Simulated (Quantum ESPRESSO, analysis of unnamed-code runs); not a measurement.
## Vibrations at H_i in TiO2 (P4_2/mnm) from displaced atoms (Quantum ESPRESSO)

Aim: the highest vibrational modes at H_i in TiO2 (P4_2/mnm), charge +1, from forces under small displacements. Model: a cell of 72 host atoms with 1 H put in.

Program: Quantum ESPRESSO 7.5. Level of theory: Quantum ESPRESSO plane-wave DFT, PBE, GBRV 1.5 PBE potentials; relaxation and finite-displacement force constants of a defect supercell. Results are calculated unless marked as measured.

### Step 1. Starting point

The cell holds 73 atoms: 24 Ti, 48 O and 1 H. Its edges and angles: a = 9.292 Å, b = 9.292 Å, c = 8.895 Å, α = 90.0°, β = 90.0°, γ = 90.0°. It derives from TiO2. Nearest the centre at fractional (0.451, 0.549, 0.583): H73 at 0.01 Å, Ti67 at 0.95 Å, O30 at 0.98 Å, O47 at 2.06 Å, O16 at 2.23 Å, O69 at 2.26 Å, Ti61 at 2.31 Å, O36 at 2.32 Å. The cell carries charge +1.

The host's cell was relaxed beforehand at this level; the supercell's shortest repeat is 8.9 Å, and it is sampled at the zone centre.

### Step 2. Relaxation

Harmonic modes want a structure without forces; the start is slightly displaced and has no symmetry.

The input, pw.in:

```
&CONTROL
  calculation = 'relax'
  prefix = 'pwscf'
  outdir = './tmp'
  pseudo_dir = './pseudo'
  tprnfor = .true.
  disk_io = 'low'
  nstep = 90
  forc_conv_thr = 0.00047
  etot_conv_thr = 0.0001
/
&SYSTEM
  ibrav = 0
  A = 9.29151151
  nat = 73
  ntyp = 3
  ecutwfc = 45
  ecutrho = 360
  nbnd = 296
  occupations = 'smearing'
  smearing = 'fd'
  degauss = 0.00073499
  tot_charge = 1
  nosym = .true.
/
&ELECTRONS
  conv_thr = 7d-08
  electron_maxstep = 100
  mixing_beta = 0.5
/
&IONS
  ion_dynamics = 'bfgs'
/
ATOMIC_SPECIES
Ti    47.8670 ti_pbe_v1.4.uspp.F.UPF
O     15.9990 o_pbe_v1.2.uspp.F.UPF
H      1.0080 h_pbe_v1.4.uspp.F.UPF
CELL_PARAMETERS alat
   0.9999999996    0.0000000000    0.0000000000
   0.0000000000    0.9999999996    0.0000000000
   0.0000000000    0.0000000000    0.9572970371
ATOMIC_POSITIONS alat
Ti     0.0000019859    0.0004822878   -0.0004425618
Ti     0.2485622491    0.2492659900    0.1579486150
[... 1 atom line left out ...]
O      0.3464538607    0.3482463305    0.0005761501
[... 3 atom lines left out ...]
Ti     0.2496204742    0.2479538638    0.4790864414
[... 1 atom line left out ...]
O      0.3465858876    0.3473772421    0.3192819357
O      0.0949853254    0.4017731850    0.4770688201
O      0.4012386907    0.0991682311    0.4773448533
[... 1 atom line left out ...]
Ti     0.2498196709    0.2501783306    0.7978504987
[... 1 atom line left out ...]
O      0.3449578665    0.3488429083    0.6383907071
O      0.0964199661    0.4057738847    0.7989781052
[... 6 atom lines left out ...]
O      0.4012616066    0.5984998866    0.1563329900
[... 1 atom line left out ...]
Ti     0.2511129575    0.7494717539    0.4780534982
O      0.1521405492    0.6550040091    0.3184080188
O      0.3469652863    0.8480247523    0.3189040434
[... 1 atom line left out ...]
O      0.4018283516    0.5993381103    0.4797028494
[... 1 atom line left out ...]
Ti     0.2516985282    0.7499912827    0.7986893298
O      0.1504604709    0.6531041309    0.6354726273
O      0.3441697532    0.8469640003    0.6367452025
[... 1 atom line left out ...]
O      0.4015371788    0.5977871401    0.7985434401
[... 4 atom lines left out ...]
O      0.5975997151    0.4015903163    0.1593580252
[... 2 atom lines left out ...]
Ti     0.7512216607    0.2486350491    0.4799061036
[... 2 atom lines left out ...]
O      0.5971974553    0.4009701955    0.4804220514
[... 1 atom line left out ...]
Ti     0.4989892819   -0.0020627298    0.6402274082
[... 1 atom line left out ...]
O      0.6514234298    0.1520170658    0.6372936007
O      0.8474683897    0.3468497188    0.6377138381
O      0.5952300019    0.4012419055    0.8004178029
[... 1 atom line left out ...]
Ti     0.5022718673    0.4976526568   -0.0003366328
[... 1 atom line left out ...]
O      0.6525066113    0.6526597927   -0.0012145141
[... 3 atom lines left out ...]
Ti     0.4992878252    0.4991799594    0.3201162030
Ti     0.7495126716    0.7497555126    0.4786843925
O      0.6544437863    0.6536430597    0.3197166733
[... 1 atom line left out ...]
O      0.5990157505    0.9023173022    0.4795233232
[... 1 atom line left out ...]
Ti     0.4992644612    0.5024457369    0.6361855539
Ti     0.7513911453    0.7507973921    0.7991578812
O      0.6555778859    0.6549409129    0.6363492778
[... 1 atom line left out ...]
O      0.5974355138    0.9039000950    0.7950938227
[... 1 atom line left out ...]
H      0.4507171810    0.5489482094    0.5570337562
K_POINTS gamma
```

Launch:

```bash
OMP_NUM_THREADS=1 mpirun -n 4 pw.x -in pw.in > pw.out
```

The log of the run:

```text
[shortened: banners, details of potentials and solvers, and blank lines are left out]
     gamma-point specific algorithms are used
     one sub-group per band group will be used
     scalapack distributed-memory algorithm (size of sub-group:  2*  2 procs)
     bravais-lattice index     =            0
     lattice parameter (alat)  =      17.5584  a.u.
     unit-cell volume          =    5182.0598 (a.u.)^3
     number of atoms/cell      =           73
     number of atomic types    =            3
     number of electrons       =       576.00
     number of Kohn-Sham states=          296
     kinetic-energy cutoff     =      45.0000  Ry
     charge density cutoff     =     360.0000  Ry
     scf convergence threshold =      7.0E-08
     mixing beta               =       0.5000
     number of iterations used =            8  plain     mixing
     energy convergence thresh.=      1.0E-04
     force convergence thresh. =      4.7E-04
     Exchange-correlation=  SLA  PW   PBX  PBC
                           (   1   4   3   4   0   0   0)
     nstep                     =           90
     crystal axes: (cart. coord. in units of alat)
               a(1) = (   1.000000   0.000000   0.000000 )
               a(2) = (   0.000000   1.000000   0.000000 )
               a(3) = (   0.000000   0.000000   0.957297 )
     PseudoPot. # 1 for Ti read from file:
     ti_pbe_v1.4.uspp.F.UPF
     Pseudo is Ultrasoft + core correction, Zval = 12.0
[...]
PseudoPot. # 2 for O  read from file:
     o_pbe_v1.2.uspp.F.UPF
     Pseudo is Ultrasoft + core correction, Zval =  6.0
[...]
PseudoPot. # 3 for H  read from file:
     h_pbe_v1.4.uspp.F.UPF
     Pseudo is Ultrasoft, Zval =  1.0
     atomic species   valence    mass     pseudopotential
     Ti               12.00    47.86700     Ti( 1.00)
     O                 6.00    15.99900     O ( 1.00)
     H                 1.00     1.00800     H ( 1.00)
     No symmetry found
     site n.     atom                  positions (alat units)
         1        Ti     tau(   1) = (   0.0000020   0.0004823  -0.0004426  )
         2        Ti     tau(   2) = (   0.2485622   0.2492660   0.1579486  )
         3        O      tau(   3) = (   0.1526416   0.1547081  -0.0007946  )
         4        O      tau(   4) = (   0.3464539   0.3482463   0.0005762  )
[...]
number of k points=     1  Fermi-Dirac smearing, width (Ry)=  0.0007
                       cart. coord. in units 2pi/alat
        k(    1) = (   0.0000000   0.0000000   0.0000000), wk =   2.0000000
     Dense  grid:   298831 G-vectors     FFT dimensions: ( 108, 108, 108)
     Smooth grid:   105558 G-vectors     FFT dimensions: (  75,  75,  72)
     Check: negative core charge=   -0.000012
     starting charge     552.9989, renormalised to     576.0000
     Self-consistent Calculation
     iteration #  1     ecut=    45.00 Ry     beta= 0.50
     total energy              =   -4415.29588685 Ry
     estimated scf accuracy    <      15.76852925 Ry
     iteration #  2     ecut=    45.00 Ry     beta= 0.50
     total energy              =   -4405.02209655 Ry
     estimated scf accuracy    <     112.67271722 Ry
     iteration #  3     ecut=    45.00 Ry     beta= 0.50
     total energy              =   -4420.90269093 Ry
     estimated scf accuracy    <      16.93549960 Ry
[...]
c_bands:  2 eigenvalues not converged
[...]
c_bands:  1 eigenvalues not converged
[...]
[... 751 further cycles ...]
[...]
estimated scf accuracy    <          7.6E-09 Ry
     iteration #  8     ecut=    45.00 Ry     beta= 0.50
     total energy              =   -4423.30503929 Ry
     estimated scf accuracy    <          3.5E-09 Ry
     iteration #  9     ecut=    45.00 Ry     beta= 0.50
     total energy              =   -4423.30503929 Ry
     estimated scf accuracy    <          1.3E-09 Ry
     iteration # 10     ecut=    45.00 Ry     beta= 0.50
     End of self-consistent calculation
          k = 0.0000 0.0000 0.0000 ( 13192 PWs)   bands (ev):
   -48.1544 -48.1208 -48.0877 -48.0749 -48.0695 -48.0554 -48.0511 -48.0496
   -48.0441 -48.0315 -48.0182 -48.0120 -48.0096 -47.9985 -47.9901 -47.9876
   -47.9744 -47.9738 -47.9724 -47.9603 -47.9580 -47.9554 -47.9492 -47.9334
   -24.6168 -24.5890 -24.5475 -24.5265 -24.5208 -24.5017 -24.4874 -24.4866
[...]
the Fermi energy is     9.3571 ev
!    total energy              =   -4423.30503929 Ry
     estimated scf accuracy    <          3.1E-10 Ry
     smearing contrib. (-TS)   =       0.00000000 Ry
     internal energy E=F+TS    =   -4423.30503929 Ry
     The total energy is F=E-TS. E is the sum of the following terms:
     one-electron contribution =   -1550.33311355 Ry
     hartree contribution      =    1051.51062318 Ry
     xc contribution           =    -783.11853769 Ry
     ewald contribution        =   -3141.36401124 Ry
     convergence has been achieved in  10 iterations
     Forces acting on atoms (cartesian axes, Ry/au):
     atom    1 type  1   force =    -0.00008127   -0.00005957   -0.00003526
     atom    2 type  1   force =    -0.00003727    0.00001135    0.00006413
     atom    3 type  2   force =     0.00005114   -0.00010809    0.00020790
     atom    4 type  2   force =     0.00006769   -0.00001899   -0.00007378
[...]
Total force =     0.002152     Total SCF correction =     0.000068
     Energy error            =      9.6E-06 Ry
     Gradient error          =      4.4E-04 Ry/Bohr
     bfgs converged in  66 scf cycles and  64 bfgs steps
     (criteria: energy <  1.0E-04 Ry, force <  4.7E-04 Ry/Bohr)
     End of BFGS Geometry Optimization
     Final energy             =   -4423.3050392946 Ry
Begin final coordinates
ATOMIC_POSITIONS (alat)
Ti               0.0145306064        0.0017807526        0.0082544483
Ti               0.2558903628        0.2556554781        0.1721012863
O                0.1527338259        0.1521456388       -0.0061082809
O                0.3495764548        0.3485100563       -0.0019925364
[...]
End final coordinates
   JOB DONE.
```

Wall time 73 min (4 MPI ranks of Arm Neoverse V2, shared host); peak memory 1.9 GiB.

Relaxation path (22 of 66):

```
step  energy less that of the first step (eV)
   0                                   0.0000
   3                                  -9.3040
   6                                 -11.0757
   9                                 -11.6307
  12                                 -11.9480
  15                                 -12.3088
  19                                 -12.6219
  22                                 -12.8520
  25                                 -13.0724
  28                                 -13.2213
  31                                 -13.3022
  34                                 -13.3638
  37                                 -13.4018
  40                                 -13.4239
  43                                 -13.4397
  46                                 -13.4499
  50                                 -13.4572
  53                                 -13.4608
  56                                 -13.4635
  59                                 -13.4652
  62                                 -13.4661
  65                                 -13.4666
```

The atoms that moved most (Å):

```
atom      dx      dy      dz  length
 H73  -1.381  -0.284  -0.816   1.629
Ti26  -0.031   0.196   0.107   0.225
 O30  -0.160  -0.118  -0.062   0.209
Ti61   0.190  -0.055  -0.055   0.206
Ti67   0.098  -0.089   0.111   0.173
 Ti2   0.068   0.059   0.131   0.160
 Ti1   0.135   0.012   0.081   0.158
Ti43   0.096   0.002   0.124   0.156
```

First to last step the energy falls by 13.467 eV; the largest move, 1.63 Å, is that of H73.

### Step 3. Displaced atoms

Forces at +u and −u give one row of force constants by a central difference; the threshold is tighter, since small differences of forces are read.

4 atoms, the light atom and those nearest to it (O10, O11, O30 and H73) are moved by ±0.015 Å along x, y and z, one at a time: 24 runs. The first:

The input, pw.in:

```
&CONTROL
  calculation = 'scf'
  prefix = 'pwscf'
  outdir = './tmp'
  pseudo_dir = './pseudo'
  tprnfor = .true.
  disk_io = 'low'
/
&SYSTEM
  ibrav = 0
  A = 9.29151151
  nat = 73
  ntyp = 3
  ecutwfc = 45
  ecutrho = 360
  nbnd = 296
  occupations = 'smearing'
  smearing = 'fd'
  degauss = 0.00073499
  tot_charge = 1
  nosym = .true.
/
&ELECTRONS
  conv_thr = 1d-09
  electron_maxstep = 100
  mixing_beta = 0.5
  startingpot = 'file'
  startingwfc = 'file'
/
ATOMIC_SPECIES
Ti    47.8670 ti_pbe_v1.4.uspp.F.UPF
O     15.9990 o_pbe_v1.2.uspp.F.UPF
H      1.0080 h_pbe_v1.4.uspp.F.UPF
CELL_PARAMETERS alat
   0.9999999996    0.0000000000    0.0000000000
   0.0000000000    0.9999999996    0.0000000000
   0.0000000000    0.0000000000    0.9572970371
ATOMIC_POSITIONS alat
Ti     0.0145306064    0.0017807526    0.0082544483
Ti     0.2558903628    0.2556554781    0.1721012863
[... 13 atom lines left out ...]
O      0.3500537066    0.3449896442    0.6331089149
[... 13 atom lines left out ...]
O      0.3845555534    0.5866437806    0.4730510893
[... 16 atom lines left out ...]
O      0.6000459936    0.4037661836    0.4762330747
[... 19 atom lines left out ...]
Ti     0.5098363573    0.4928208318    0.6480940049
[... 1 atom line left out ...]
O      0.6477127444    0.6507519006    0.6313621360
[... 3 atom lines left out ...]
H      0.3021035540    0.5183562324    0.4692258015
K_POINTS gamma
```

The log of the run:

```text
[shortened: banners, details of potentials and solvers, and blank lines are left out]
[banner, memory and clock lines left out]
     gamma-point specific algorithms are used
     one sub-group per band group will be used
     bravais-lattice index     =            0
     lattice parameter (alat)  =      17.5584  a.u.
     unit-cell volume          =    5182.0598 (a.u.)^3
     number of atoms/cell      =           73
     number of atomic types    =            3
     number of electrons       =       576.00
     number of Kohn-Sham states=          296
     kinetic-energy cutoff     =      45.0000  Ry
     charge density cutoff     =     360.0000  Ry
     scf convergence threshold =      1.0E-09
     mixing beta               =       0.5000
     number of iterations used =            8  plain     mixing
     Exchange-correlation=  SLA  PW   PBX  PBC
                           (   1   4   3   4   0   0   0)
     crystal axes: (cart. coord. in units of alat)
[...]
The initial density is read from file :
     ./tmp/pwscf.save/charge-density
     Self-consistent Calculation
     iteration #  1     ecut=    45.00 Ry     beta= 0.50
[...]
total energy              =   -4423.29672765 Ry
     estimated scf accuracy    <       0.03230472 Ry
     iteration #  2     ecut=    45.00 Ry     beta= 0.50
[...]
total energy              =   -4423.30492847 Ry
     estimated scf accuracy    <          2.5E-09 Ry
     iteration # 14     ecut=    45.00 Ry     beta= 0.50
[...]
k = 0.0000 0.0000 0.0000 ( 13192 PWs)   bands (ev):
   -48.1576 -48.1147 -48.0768 -48.0733 -48.0675 -48.0525 -48.0501 -48.0497
[...]
the Fermi energy is     9.3545 ev
!    total energy              =   -4423.30492847 Ry
     estimated scf accuracy    <          5.5E-10 Ry
[...]
convergence has been achieved in  14 iterations
     Forces acting on atoms (cartesian axes, Ry/au):
     atom    1 type  1   force =    -0.00041772   -0.00039284    0.00001313
[...]
Total force =     0.010575     Total SCF correction =     0.000087
```

Wall time 77 s (4 MPI ranks); peak memory 1.6 GiB.

Force on H73 when it is itself moved (eV/Å):

```
move       Fx       Fy       Fz
  −x   0.3861   0.2834   0.0113
  +x  -0.4125  -0.3021  -0.0201
  −y   0.2806   0.3036   0.0110
  +y  -0.3043  -0.2990  -0.0195
  −z   0.0200   0.0257   0.0235
  +z  -0.0113  -0.0047  -0.0296
```

The 24 runs took 28 min together.

### Step 4. The modes

The force constants among the moved atoms are symmetrised, corrected on the diagonal by the sum over all atoms, weighted by the masses and diagonalised.

Frequencies (cm⁻¹): 265, 309, 336, 343, 372, 419, 466, 587, 611, 711, 996, 3515.

The highest, neighbours within 1.3 cm⁻¹ together:

```
mode (cm⁻¹)  modes  mostly on  share
       3515      1        H73   0.94
        996      1        H73   0.96
        711      1        H73   0.85
        611      1        O10   0.89
        587      1        O11   0.94
        466      1        O30   0.95
        419      1  2 O atoms   0.99
        372      1  2 O atoms   0.99
```

With one mass changed (modes that lie mostly on that atom and can be followed):

```
atom  new mass (u)  mode (cm⁻¹)  with the new mass (cm⁻¹)  old over new
 H73         2.014         3515                      2557         1.374
 H73         2.014          996                       723         1.378
 H73         2.014          711                       522         1.363
```

### Step 5. Outcome

| Item | Value |
| --- | --- |
| atoms displaced | 4 |
| highest modes | 3515, 996, 711, 611 cm⁻¹ |
| highest mode lies on | H73, share 0.94 |

**Reading.** The highest mode lies at 3515 cm⁻¹, with a share of 0.94 on H73. In the relaxed cell the nearest neighbours of H73 are O30 at 1.00 Å, O11 at 2.10 Å and O10 at 2.18 Å. A mass of 2.01 u on H73 moves the 3515 cm⁻¹ mode to 2557 cm⁻¹, a ratio of 1.374 against 1.414 for the atom alone on a fixed wall. The host's spectrum isn't part of this session; modes inside it are discrete here only because the other atoms are held. The runs told in this session's steps took 1.7 h of wall time together, on 4 MPI ranks. Limits: harmonic modes at zero temperature, one cell at the zone centre, and PBE's own bond lengths, which move frequencies by a few per cent; hydrogen in a bridge or a short hydrogen bond is strongly anharmonic, and modes on the outer displaced atoms depend on the cut.

[Logs are printed without paths, hosts, clocks, repeated set-up lines and the standing remarks that a program may print on its own settings, such as how far it seeks lower states.]

[Hosts, paths, dates, database ids (printed as entryN), source tags and the programs' standing remarks are cut or masked in the printed files.]
